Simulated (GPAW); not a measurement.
# Screening of a field by alpha-Al2Se3 ferroelectric layer monolayer, part 2 of 3

How does alpha-Al2Se3 ferroelectric layer monolayer screen a perpendicular field?

GPAW 26.7.0; GPAW, PAW setups; layer in a repeated cell with vacuum, relaxation of atoms and in-plane cell (the session's first sound run).

So far, dipole along the normal (e·Å): step 2 (relaxing the atoms) -0.197; step 3 (the slab's potential) -0.120; step 4 (In a field) -0.231.

### 5. In a field

Level of this step: GPAW, PAW setups; slab in vacuum (GPAW).

The input, run.py:

```python
import json
import numpy as np
from ase import Atoms
from gpaw import GPAW, PW
from gpaw.external import ConstantElectricField

slab = Atoms(
    ['Se', 'Al', 'Se', 'Al', 'Se'],
    positions=[
        [0.00000, -0.00000, 7.00000],
        [-0.00000, 2.18803, 8.13295],
        [-0.00000, 2.18803, 10.46756],
        [1.89489, 1.09402, 12.04588],
        [0.00000, 0.00000, 13.27187]],
    cell=[[3.78978, 0.0, 0.0], [-1.89489, 3.28205, 0.0], [0.0, 0.0, 20.2719]],
    pbc=[True, True, False])

slab.calc = GPAW(mode=PW(400), xc='PBE', kpts={'size': (9, 9, 1), 'gamma': True},
                 occupations={'name': 'fermi-dirac', 'width': 0.05}, nbands='200%',
                 convergence={'density': 1e-05}, maxiter=200,
                 poissonsolver={'dipolelayer': 'xy'},
                 external=ConstantElectricField(-0.1, [0, 0, 1]),
                 symmetry={'tolerance': 1e-3}, txt='slab.txt')
result = {}
energy = slab.get_potential_energy()
fermi = slab.calc.get_fermi_level()
v = slab.calc.get_electrostatic_potential().mean((0, 1)) - fermi
n = slab.calc.get_pseudo_density().mean((0, 1))
L = slab.cell[2, 2]
z = np.arange(len(v)) * L / len(v)
low, high = slab.positions[:, 2].min(), slab.positions[:, 2].max()
below, above = np.interp([low - 4.8, high + 4.8], z, v)
slopes = [np.interp(x, z, np.gradient(v, z)) for x in (low - 4.8, high + 4.8)]
eps = np.array([[slab.calc.get_eigenvalues(k, s) for k in range(len(slab.calc.get_ibz_k_points()))]
                for s in range(slab.calc.get_number_of_spins())]) - fermi
top, bottom = eps[eps < 0].max(), eps[eps > 0].min()
dipole = slab.get_dipole_moment()[2]
print(f'energy {energy:.4f} eV, Fermi level {fermi:.4f} eV, dipole {dipole:.5f} e A')
print(f'potential 4.8 A off the faces, from the Fermi level: lower {below:.4f} eV, upper {above:.4f} eV')
print(f'slope of the potential there: lower {slopes[0]:.5f}, upper {slopes[1]:.5f} eV/A')
print(f'nearest levels on the mesh: {top:.4f} and {bottom:.4f} eV')
print('magnetic moment', round(slab.get_magnetic_moment(), 3))
result.update(energy=energy, fermi=fermi, dipole=dipole, below=below, above=above, slopes=slopes, edges=[top, bottom],
              z=z.tolist(), v=v.tolist(), n=n.tolist(), positions=slab.positions.tolist(),
              forces=slab.get_forces(apply_constraint=False).tolist(), moments=slab.get_magnetic_moments().tolist())
json.dump(result, open('result.json', 'w'))
```

Launch:

```console
$ OMP_NUM_THREADS=1 OPENBLAS_NUM_THREADS=1 python run.py
```

The log of the run:

```text
energy -22.0209 eV, Fermi level -0.0196 eV, dipole -0.17565 e A
potential 4.8 A off the faces, from the Fermi level: lower 3.4771 eV, upper 6.0329 eV
slope of the potential there: lower -0.00006, upper 0.00016 eV/A
nearest levels on the mesh: -0.8672 and 0.8601 eV
magnetic moment 0.0
```

Elapsed: 56 s, on 1 thread of Intel Xeon Platinum 8488C (Sapphire Rapids), shared host; peak memory 0.3 GiB.

This step gave:

| Property | Result |
| --- | --- |
| dipole along the normal | -0.1756 e·Å |
| levels nearest the Fermi level on the mesh | -0.8672, 0.8601 eV from the Fermi level |
| potential below the slab, the applied field's own ramp left out | 3.477 eV from the Fermi level |
| potential above the slab, the applied field's own ramp left out | 6.033 eV from the Fermi level |

Table of electrostatic potential energy of an electron (without an applied field's), less the Fermi level, planar mean by z:

```
z (Å)  electrostatic potential energy of an electron (without an applied field's), less the Fermi level, planar mean (eV)
  0.0                                                                                                                4.76
  0.5                                                                                                                3.48
  1.0                                                                                                                3.48
  1.5                                                                                                                3.48
  2.0                                                                                                                3.48
  2.5                                                                                                                3.48
  3.0                                                                                                                3.48
  3.5                                                                                                                3.48
  4.0                                                                                                                3.47
  4.5                                                                                                                3.45
  5.0                                                                                                                3.37
  5.5                                                                                                                2.99
  6.0                                                                                                                1.27
  6.5                                                                                                               -5.62
  7.0                                                                                                               -17.2
  7.5                                                                                                               -10.4
  8.0                                                                                                               -10.0
  8.5                                                                                                               -6.17
  9.0                                                                                                              -0.176
  9.5                                                                                                                1.26
 10.0                                                                                                               -4.79
 10.5                                                                                                               -14.3
 11.0                                                                                                               -4.97
 11.5                                                                                                               -3.72
 12.0                                                                                                               -7.99
 12.5                                                                                                               -6.13
 13.0                                                                                                               -11.3
 13.5                                                                                                               -10.6
 14.0                                                                                                                1.11
 14.5                                                                                                                4.88
 15.0                                                                                                                5.77
 15.5                                                                                                                5.97
 16.0                                                                                                                6.02
 16.5                                                                                                                6.03
 17.0                                                                                                                6.03
 17.5                                                                                                                6.03
 18.0                                                                                                                6.03
 18.5                                                                                                                6.03
 19.0                                                                                                                6.03
 19.5                                                                                                                6.03
 20.0                                                                                                                5.68
```

The dipole is now -0.176 e Å, against -0.12 in the run without a field.

### 6. Field on

Edit run.py of step 5 so:

```diff
@@ -21,3 +21,3 @@
                  poissonsolver={'dipolelayer': 'xy'},
-                 external=ConstantElectricField(-0.1, [0, 0, 1]),
+                 external=ConstantElectricField(-0.05, [0, 0, 1]),
                  symmetry={'tolerance': 1e-3}, txt='slab.txt')
```

The log of the run:

```text
energy -22.0128 eV, Fermi level -0.0192 eV, dipole -0.14817 e A
potential 4.8 A off the faces, from the Fermi level: lower 3.6762 eV, upper 5.8321 eV
slope of the potential there: lower -0.00007, upper 0.00014 eV/A
nearest levels on the mesh: -0.8584 and 0.8520 eV
magnetic moment 0.0
```

Wall time 59 s (1 thread); peak memory 0.3 GiB.

### 7. In a field

Edit run.py of step 6 so:

```diff
@@ -21,3 +21,3 @@
                  poissonsolver={'dipolelayer': 'xy'},
-                 external=ConstantElectricField(-0.05, [0, 0, 1]),
+                 external=ConstantElectricField(0.05, [0, 0, 1]),
                  symmetry={'tolerance': 1e-3}, txt='slab.txt')
```

The log of the run:

```text
energy -22.0007 eV, Fermi level -0.0194 eV, dipole -0.09317 e A
potential 4.8 A off the faces, from the Fermi level: lower 4.0760 eV, upper 5.4318 eV
slope of the potential there: lower -0.00010, upper 0.00012 eV/A
nearest levels on the mesh: -0.8402 and 0.8352 eV
magnetic moment 0.0
```

Run time: 59 s. Hardware: 1 thread; peak memory 0.3 GiB.

The electrostatic potential energy of an electron (without an applied field's), less the Fermi level, planar mean oscillates, so the rows of the table below give means over windows of 0.5 Å about each position, cut where the curve ends. Its maxima inside the range that stand out by 2 % of the span (Å: eV): 7.71: -8.93, 9.40: 1.55, 11.30: -3.04, 12.56: -6.33, 18.48: 5.43. Its minima: 7.07: -16.9, 8.02: -9.81, 10.45: -14.6, 12.04: -8.38, 13.20: -15.0.

Table of electrostatic potential energy of an electron (without an applied field's), less the Fermi level, planar mean by z; means over each step:

z (Å), electrostatic potential energy of an electron (without an applied field's), less the Fermi level, planar mean (eV) and a bar from the least value:
```
      0.0        4.5 #############################
      0.5        4.1 ############################
      1.0        4.1 ############################
      1.5        4.1 ############################
      2.0        4.1 ############################
      2.5        4.1 ############################
      3.0        4.1 ############################
      3.5        4.1 ############################
      4.0        4.1 ############################
      4.5        4.0 ############################
      5.0        3.9 ############################
      5.5        3.5 ###########################
      6.0        1.6 ########################
      6.5       -5.5 ##############
      7.0      -15.4 
      7.5      -10.7 #######
      8.0       -9.5 #########
      8.5       -5.9 ##############
      9.0       -0.2 ######################
      9.5        1.0 ########################
     10.0       -5.1 ###############
     10.5      -13.0 ###
     11.0       -5.7 ##############
     11.5       -4.2 ################
     12.0       -7.8 ###########
     12.5       -6.9 ############
     13.0      -11.6 ######
     13.5      -10.5 #######
     14.0        0.2 ######################
     14.5        4.2 ############################
     15.0        5.2 ##############################
     15.5        5.4 ##############################
     16.0        5.4 ##############################
     16.5        5.4 ##############################
     17.0        5.4 ##############################
     17.5        5.4 ##############################
     18.0        5.4 ##############################
     18.5        5.4 ##############################
     19.0        5.4 ##############################
     19.5        5.4 ##############################
     20.0        5.3 ##############################
```

### 8. In a field

Edit run.py of step 7 so:

```diff
@@ -21,3 +21,3 @@
                  poissonsolver={'dipolelayer': 'xy'},
-                 external=ConstantElectricField(0.05, [0, 0, 1]),
+                 external=ConstantElectricField(0.1, [0, 0, 1]),
                  symmetry={'tolerance': 1e-3}, txt='slab.txt')
```

The log of the run:

```text
energy -21.9968 eV, Fermi level -0.0201 eV, dipole -0.06565 e A
potential 4.8 A off the faces, from the Fermi level: lower 4.2769 eV, upper 5.2321 eV
slope of the potential there: lower -0.00012, upper 0.00010 eV/A
nearest levels on the mesh: -0.8309 and 0.8215 eV
magnetic moment 0.0
```

It took 52 s on 1 thread; peak memory 0.3 GiB.

The electrostatic potential energy of an electron (without an applied field's), less the Fermi level, planar mean oscillates, so the rows of the table below give means over windows of 0.5 Å about each position, cut where the curve ends. Its maxima inside the range that stand out by 2 % of the span (Å: eV): 7.71: -8.82, 9.40: 1.59, 11.30: -3.10, 12.56: -6.44. Its minima: 7.07: -16.7, 8.02: -9.72, 10.45: -14.6, 12.04: -8.47, 13.20: -15.1.

Electrostatic potential energy of an electron (without an applied field's), less the Fermi level, planar mean against z; means over each step:

```
z (Å)  electrostatic potential energy of an electron (without an applied field's), less the Fermi level, planar mean (eV)
  0.0                                                                                                                4.58
  0.5                                                                                                                4.30
  1.0                                                                                                                4.28
  1.5                                                                                                                4.28
  2.0                                                                                                                4.28
  2.5                                                                                                                4.28
  3.0                                                                                                                4.28
  3.5                                                                                                                4.28
  4.0                                                                                                                4.27
  4.5                                                                                                                4.25
  5.0                                                                                                                4.14
  5.5                                                                                                                3.70
  6.0                                                                                                                1.78
  6.5                                                                                                               -5.37
  7.0                                                                                                               -15.3
  7.5                                                                                                               -10.5
  8.0                                                                                                               -9.37
  8.5                                                                                                               -5.82
  9.0                                                                                                              -0.155
  9.5                                                                                                                1.03
 10.0                                                                                                               -5.13
 10.5                                                                                                               -13.0
 11.0                                                                                                               -5.71
 11.5                                                                                                               -4.29
 12.0                                                                                                               -7.89
 12.5                                                                                                               -6.96
 13.0                                                                                                               -11.7
 13.5                                                                                                               -10.7
 14.0                                                                                                              0.0161
 14.5                                                                                                                4.03
 15.0                                                                                                                4.96
 15.5                                                                                                                5.17
 16.0                                                                                                                5.22
 16.5                                                                                                                5.23
 17.0                                                                                                                5.23
 17.5                                                                                                                5.23
 18.0                                                                                                                5.23
 18.5                                                                                                                5.23
 19.0                                                                                                                5.23
 19.5                                                                                                                5.23
 20.0                                                                                                                5.12
```

The dipole is now -0.0656 e Å, against -0.12 in the run without a field.

(Part 2 of 3 ends here.)

[Logs are printed without paths, hosts, clocks, repeated set-up lines and the standing remarks that a program may print on its own settings, such as how far it seeks lower states.]

[Hosts, paths, dates, database ids (printed as entryN), source tags and the programs' standing remarks are cut or masked in the printed files.]
